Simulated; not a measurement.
```
! title: linear Zn chain under tension and compression
! method: DFT PBEsol, plane waves, PAW; relaxation of a chain's period (and 1 further level or step)
! program: unnamed code
! settings of one run: cutoff 420 eV, 1×1×36 k-mesh, Fermi-Dirac occupations, smearing width 0.05 eV, collinear spin, starting moments 0.5 μB
! cost: 11 runs, 6.3 min in all on 4 threads of Arm Neoverse V1, shared host (the runs of this entry)
! notes: Values taken over the cell’s volume include its vacuum. The program’s warnings: seeded moment not kept. No search over magnetic orders was made; another may lie lower. For the perfect chain only parallel moments were started; its antiparallel and spiral orders were not tested. The lead’s cell of one atom keeps the chain straight and evenly spaced; a zigzag or dimerised form may lie lower.
! relaxed cell length: 2.495 Å
! conductance at period × 0.88: 1.99 G₀
! conductance at period × 1.0: 0.681 G₀
! conductance at period × 1.13: 8.3e-4 G₀
! conductance at period × 1.3: 4.5e-15 G₀
! absolute moment at period × 0.88: 0.216 μB
! absolute moment at period × 1.0: 0 μB
! absolute moment at period × 1.3: 0 μB
CELL_PARAMETERS angstrom
7.50000 0.00000 0.00000
0.00000 7.50000 0.00000
0.00000 0.00000 2.49521
ATOMIC_POSITIONS crystal
Zn 0.50000 0.50000 0.00000
```

[Logs are printed without paths, hosts, clocks, repeated set-up lines and the standing remarks that a program may print on its own settings, such as how far it seeks lower states.]

[Hosts, paths, dates, database ids (printed as entryN), source tags and the programs' standing remarks are cut or masked in the printed files.]
